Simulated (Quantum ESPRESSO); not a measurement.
# Al(100) under a row of overlayers, part 2 of 8

Wanted: work-function changes of Al(100) along a row of adsorbates.

Quantum ESPRESSO 7.5; plane-wave DFT, PBE, GBRV ultrasoft pseudopotentials.

So far. Step 2 (Relaxation with pw.x, clean face):  On the free atoms the largest force ends at 0.016 eV/Å.

## 3. Ground state, clean face

The effective screening medium with bc1 puts vacuum on both sides and removes the images along the normal. The slab must sit about z = 0, symmetry is kept, and the .esm1 file holds the planar potential.

Input file clean.esm.in:

```
&control
  prefix = 'clean.esm'
  outdir = './out'
  pseudo_dir = './pseudo'
  calculation = 'scf'
  tprnfor = .true.
/
&system
  ibrav = 0
  nat = 5
  ntyp = 1
  ecutwfc = 40
  ecutrho = 200
  occupations = 'smearing'
  smearing = 'mv'
  degauss = 0.02
  assume_isolated = 'esm'
  esm_bc = 'bc1'
/
&electrons
  conv_thr = 1e-07
  mixing_beta = 0.4
  electron_maxstep = 120
  mixing_mode = 'local-TF'
/
ATOMIC_SPECIES
  Al  26.9815  al_pbe_v1.uspp.F.UPF
CELL_PARAMETERS angstrom
  2.86378246380552 0.00000000000000 0.00000000000000
  0.00000000000000 2.86378246380552 0.00000000000000
  0.00000000000000 0.00000000000000 24.10000000000000
ATOMIC_POSITIONS crystal
  Al  0.000000000000 0.000000000000 -0.168049784420
  Al  0.500000000000 0.500000000000 -0.084024889239
  Al  0.000000000000 0.000000000000 -0.000000005941
  Al  0.500000000000 0.500000000000 0.084024889239
  Al  0.000000000000 0.000000000000 0.168049784420
K_POINTS automatic
  8 8 1 0 0 0
```

Started as:

```console
$ OMP_NUM_THREADS=1 mpirun -n 4 pw.x -nk 4 -in clean.esm.in > clean.esm.out
```

Log:

```text
[banner, memory and clock lines left out]
Program PWSCF v.7.5 starts
[citation notice left out]

[...]
Message from routine setup:
[...]
bravais-lattice index     =            0
     lattice parameter (alat)  =       5.4118  a.u.
     unit-cell volume          =    1333.8092 (a.u.)^3
     number of atoms/cell      =            5
     number of atomic types    =            1
     number of electrons       =        15.00
     number of Kohn-Sham states=           12
     kinetic-energy cutoff     =      40.0000  Ry
     charge density cutoff     =     200.0000  Ry
     scf convergence threshold =      1.0E-07
     mixing beta               =       0.4000
     number of iterations used =            8  local-TF  mixing
     Exchange-correlation= SLA  PW   PBE  PBE
                           (   1   4   3   4   0   0   0)

     Effective Screening Medium Method
     Boundary Conditions: Vacuum-Slab-Vacuum
     total charge in unit cell        =   0.0000
     grid points for fit at edges     =        4

[...]
PseudoPot. # 1 for Al read from file:
     ./pseudo/al_pbe_v1.uspp.F.UPF
     Pseudo is Ultrasoft + core correction, Zval =  3.0
     Generated by new atomic code, or converted to UPF format
     Using radial grid of  893 points,  3 beta functions with:
                l(1) =   0
                l(2) =   1
                l(3) =   2
     Q(r) pseudized with  8 coefficients,  rinner =    0.900   0.900   0.900
                                                       0.900   0.900

     atomic species   valence    mass     pseudopotential
     Al                3.00    26.98150     Al( 1.00)

     16 Sym. Ops., with inversion, found

[...]
number of k points=    15  Marzari-Vanderbilt smearing, width (Ry)=  0.0200
[...]
Dense  grid:    63653 G-vectors     FFT dimensions: (  25,  25, 216)

     Smooth grid:    45579 G-vectors     FFT dimensions: (  24,  24, 192)

     Initial potential from superposition of free atoms

     starting charge      14.9877, renormalised to      15.0000

     negative rho (up, down):  1.646E-04 0.000E+00
     Starting wfcs are   20 randomized atomic wfcs

     per-process dynamical memory:    41.5 Mb

     Self-consistent Calculation

     iteration #  1     ecut=    40.00 Ry     beta= 0.40
     Davidson diagonalization with overlap
     ethr =  1.00E-02,  avg # of iterations =  5.0

     negative rho (up, down):  3.536E-06 0.000E+00

     total energy              =     -33.34479880 Ry
     estimated scf accuracy    <       0.20279213 Ry

     iteration #  2     ecut=    40.00 Ry     beta= 0.40
[...]
negative rho (up, down):  9.724E-08 0.000E+00

[...]
total energy              =     -33.46146215 Ry
     estimated scf accuracy    <       0.19662147 Ry

     iteration #  3     ecut=    40.00 Ry     beta= 0.40
[...]
total energy              =     -33.44390059 Ry
     estimated scf accuracy    <       0.13729118 Ry

     iteration #  4     ecut=    40.00 Ry     beta= 0.40
[...]
negative rho (up, down):  1.353E-06 0.000E+00

[...]
total energy              =     -33.45395842 Ry
     estimated scf accuracy    <       0.01162589 Ry

     iteration #  5     ecut=    40.00 Ry     beta= 0.40
[...]
negative rho (up, down):  1.130E-06 0.000E+00

[...]
total energy              =     -33.46639887 Ry
     estimated scf accuracy    <       0.00634561 Ry

     iteration #  6     ecut=    40.00 Ry     beta= 0.40
[...]
negative rho (up, down):  9.769E-06 0.000E+00

[...]
total energy              =     -33.46696920 Ry
     estimated scf accuracy    <       0.00831525 Ry

[...]
iteration # 15     ecut=    40.00 Ry     beta= 0.40
[...]
c_bands:  1 eigenvalues not converged
[...]
negative rho (up, down):  1.863E-04 0.000E+00

[...]
total energy              =     -33.46746403 Ry
     estimated scf accuracy    <       0.00000621 Ry

     iteration # 16     ecut=    40.00 Ry     beta= 0.40
[...]
negative rho (up, down):  2.060E-04 0.000E+00

[...]
total energy              =     -33.46745621 Ry
     estimated scf accuracy    <       0.00000096 Ry

     iteration # 17     ecut=    40.00 Ry     beta= 0.40
[...]
negative rho (up, down):  2.035E-04 0.000E+00

[...]
total energy              =     -33.46745925 Ry
     estimated scf accuracy    <       0.00000014 Ry

     iteration # 18     ecut=    40.00 Ry     beta= 0.40
[...]
negative rho (up, down):  2.054E-04 0.000E+00

[...]
End of self-consistent calculation

          k = 0.0000 0.0000 0.0000 (  5779 PWs)   bands (ev):

   -15.0699 -14.1596 -12.6528 -10.6886  -8.2231  -6.3708  -3.2556  -1.1985
    -0.3745   0.6607   0.6663   1.5469

          k = 0.0000 0.1250 0.0000 (  5755 PWs)   bands (ev):

   -14.7883 -13.8794 -12.3747 -10.4132  -7.9503  -6.1077  -3.0120  -1.8862
    -1.1501  -0.8538  -0.0907   0.3211

[...]
the Fermi energy is    -4.2000 ev

!    total energy              =     -33.46745913 Ry
     estimated scf accuracy    <       0.00000006 Ry
     smearing contrib. (-TS)   =      -0.00226973 Ry
     internal energy E=F+TS    =     -33.46518940 Ry

     The total energy is F=E-TS. E is the sum of the following terms:
     one-electron contribution =     631.01170557 Ry
     hartree contribution      =    -314.71459401 Ry
     xc contribution           =     -21.23379913 Ry
     ewald contribution        =    -328.52850183 Ry

     convergence has been achieved in  18 iterations

     negative rho (up, down):  2.054E-04 0.000E+00

     Forces acting on atoms (cartesian axes, Ry/au):

     atom    1 type  1   force =     0.00000000    0.00000000   -0.00034929
     atom    2 type  1   force =     0.00000000    0.00000000    0.00061627
     atom    3 type  1   force =     0.00000000    0.00000000    0.00000000
     atom    4 type  1   force =     0.00000000    0.00000000   -0.00061627
     atom    5 type  1   force =     0.00000000    0.00000000    0.00034929

     Total force =     0.001002     Total SCF correction =     0.000375
     SCF correction compared to forces is large: reduce conv_thr to get better values

[...]
```

Run time: 18 s. Hardware: 4 MPI ranks of Arm Neoverse V1, shared host; peak memory 0.41 GiB; 74 s of CPU time.

Numbers from this step:

- Fermi energy: -4.2 eV
- vacuum line at the lower end of the cell, over the Fermi level: 4.200 eV
- vacuum line at the upper end of the cell, over the Fermi level: 4.200 eV

Electrostatic potential energy of an electron; zero at the Fermi level. Table of potential energy, planar mean by z:

z (Å), potential energy, planar mean (eV) and a bar from the least value:
```
    -12.0        4.2 ##############################
    -11.5        4.2 ##############################
    -11.0        4.2 ##############################
    -10.5        4.2 ##############################
    -10.0        4.2 ##############################
     -9.5        4.2 ##############################
     -9.0        4.2 ##############################
     -8.5        4.2 ##############################
     -8.0        4.2 ##############################
     -7.5        4.2 ##############################
     -7.0        4.2 ##############################
     -6.5        4.1 ##############################
     -6.0        3.8 #############################
     -5.5        2.9 ############################
     -5.0        0.0 ######################
     -4.5       -7.1 #########
     -4.0      -11.8 
     -3.5       -5.9 ###########
     -3.0       -2.1 ##################
     -2.5       -7.1 #########
     -2.0      -12.0 
     -1.5       -6.4 ##########
     -1.0       -2.1 ##################
     -0.5       -6.7 ##########
      0.0      -12.0 
      0.5       -6.7 ##########
      1.0       -2.1 ##################
      1.5       -6.4 ##########
      2.0      -12.0 
      2.5       -7.1 #########
      3.0       -2.1 ##################
      3.5       -5.9 ###########
      4.0      -11.8 
      4.5       -7.1 #########
      5.0        0.0 ######################
      5.5        2.9 ############################
      6.0        3.8 #############################
      6.5        4.1 ##############################
      7.0        4.2 ##############################
      7.5        4.2 ##############################
      8.0        4.2 ##############################
      8.5        4.2 ##############################
      9.0        4.2 ##############################
      9.5        4.2 ##############################
     10.0        4.2 ##############################
     10.5        4.2 ##############################
     11.0        4.2 ##############################
     11.5        4.2 ##############################
```

The vacuum levels are read from the outermost 0.7 Å of the cell on either side.

The run needed 18 iterations to bring the estimated error under 1e-07 Ry; the largest force on any atom, held or free, is 0.02 eV/Å.

Inside the slab this potential holds the local part of the pseudopotentials, which can be repulsive at the nuclei; only its value in the vacuum has a meaning of its own.

## 4. Projections on atomic orbitals, clean face

Projections on atomic orbitals tell which layers and orbitals hold the states near the zero of energy.

Input file clean.pdos.in:

```
&projwfc
  prefix = 'clean.esm'
  outdir = './out'
  filpdos = 'clean.pdos'
  Emin = -12.2
  Emax = -0.2
  DeltaE = 0.1
  ngauss = 0
  degauss = 0.01
/
```

Started as:

```console
$ OMP_NUM_THREADS=1 mpirun -n 4 projwfc.x -in clean.pdos.in > clean.pdos.out
```

Log:

```text
[banner, memory and clock lines left out]
Program PROJWFC v.7.5 starts

          URL

     ./out/clean.esm.save/

     IMPORTANT: XC functional enforced from input :
     Exchange-correlation= PBE
                           (   1   4   3   4   0   0   0)
     Any further DFT definition will be discarded
     Please, verify this is what you really want

     negative rho (up, down):  2.054E-04 0.000E+00

     Gaussian broadening (read from input): ngauss,degauss=   0    0.010000

     Calling projwave ....
     one sub-group per band group will be used

     linear algebra parallelized on   4 procs

  Problem Sizes
  natomwfc =           20
  nx       =           10
  nbnd     =           12
  nkstot   =           15
  npwx     =         1443
  nkb      =           45

     Atomic states used for projection
     (read from pseudopotential files):

     state #   1: atom   1 (Al ), wfc  1 (l=0 m= 1)
     state #   2: atom   1 (Al ), wfc  2 (l=1 m= 1)
     state #   3: atom   1 (Al ), wfc  2 (l=1 m= 2)
     state #   4: atom   1 (Al ), wfc  2 (l=1 m= 3)
     state #   5: atom   2 (Al ), wfc  1 (l=0 m= 1)
     state #   6: atom   2 (Al ), wfc  2 (l=1 m= 1)
     state #   7: atom   2 (Al ), wfc  2 (l=1 m= 2)
     state #   8: atom   2 (Al ), wfc  2 (l=1 m= 3)
     state #   9: atom   3 (Al ), wfc  1 (l=0 m= 1)
     state #  10: atom   3 (Al ), wfc  2 (l=1 m= 1)
     state #  11: atom   3 (Al ), wfc  2 (l=1 m= 2)
     state #  12: atom   3 (Al ), wfc  2 (l=1 m= 3)
     state #  13: atom   4 (Al ), wfc  1 (l=0 m= 1)
     state #  14: atom   4 (Al ), wfc  2 (l=1 m= 1)
     state #  15: atom   4 (Al ), wfc  2 (l=1 m= 2)
     state #  16: atom   4 (Al ), wfc  2 (l=1 m= 3)
     state #  17: atom   5 (Al ), wfc  1 (l=0 m= 1)
     state #  18: atom   5 (Al ), wfc  2 (l=1 m= 1)
     state #  19: atom   5 (Al ), wfc  2 (l=1 m= 2)
     state #  20: atom   5 (Al ), wfc  2 (l=1 m= 3)

[... projections of each state ...]
Lowdin Charges:

     Atom #   1: total charge =   2.9536, s =  1.0860,
     Atom #   1: total charge =   2.9536, p =  1.8676, pz=  0.5839, px=  0.6419, py=  0.6419,
     Atom #   2: total charge =   2.9410, s =  0.9168,
     Atom #   2: total charge =   2.9410, p =  2.0242, pz=  0.6680, px=  0.6781, py=  0.6781,
     Atom #   3: total charge =   2.9859, s =  0.9494,
     Atom #   3: total charge =   2.9859, p =  2.0365, pz=  0.6544, px=  0.6910, py=  0.6910,
     Atom #   4: total charge =   2.9410, s =  0.9168,
     Atom #   4: total charge =   2.9410, p =  2.0242, pz=  0.6680, px=  0.6781, py=  0.6781,
     Atom #   5: total charge =   2.9536, s =  1.0860,
     Atom #   5: total charge =   2.9536, p =  1.8676, pz=  0.5839, px=  0.6419, py=  0.6419,
     Spilling Parameter:   0.0150

Note: The following floating-point exceptions are signalling: IEEE_DIVIDE_BY_ZERO IEEE_UNDERFLOW_FLAG
Note: The following floating-point exceptions are signalling: IEEE_DIVIDE_BY_ZERO IEEE_UNDERFLOW_FLAG
Note: The following floating-point exceptions are signalling: IEEE_DIVIDE_BY_ZERO IEEE_UNDERFLOW_FLAG
Note: The following floating-point exceptions are signalling: IEEE_DIVIDE_BY_ZERO IEEE_UNDERFLOW_FLAG
```

It took 0.74 s on 4 MPI ranks; peak memory 0.1 GiB.

Numbers from this step:

* spilling of the projection: 0.015

Projected DOS an atom over height of the atomic layer and energy from the Fermi level. Columns are the atomic layers from the bottom up.

Ten even steps from '_' (0.129 states/eV) to '@' (0.728 states/eV), each cell a mean:
```
%%--##--%%
**==--==**
==--::--==
@@**::**@@
::__::__::
**++##++**
**::++::**
@@======@@
----..----
::..__..::
##%%++%%##
::__..__::
**++@@++**
....__....
..______..
--++--++--
::..::..::
::==++==::
__..__..__
__..__..__
..--::--..
__..__..__
```
Columns: height of the atomic layer (Å) from -4.05 to 4.05; rows upwards: energy from the Fermi level (eV) from -8 to 1.5.

The atomic orbitals miss 1.5 % of the occupied states; for empty states the projections can miss much more.

(Part 2 of 8 ends here.)

[Logs are printed without paths, hosts, clocks, repeated set-up lines and the standing remarks that a program may print on its own settings, such as how far it seeks lower states.]

[Hosts, paths, dates, database ids (printed as entryN), source tags and the programs' standing remarks are cut or masked in the printed files.]

[Maps of the electrostatic potential energy from the unnamed code leave out the sawtooth potential of an applied field or a dipole correction, so their vacuum need not be flat; planar profiles and work functions include it.]
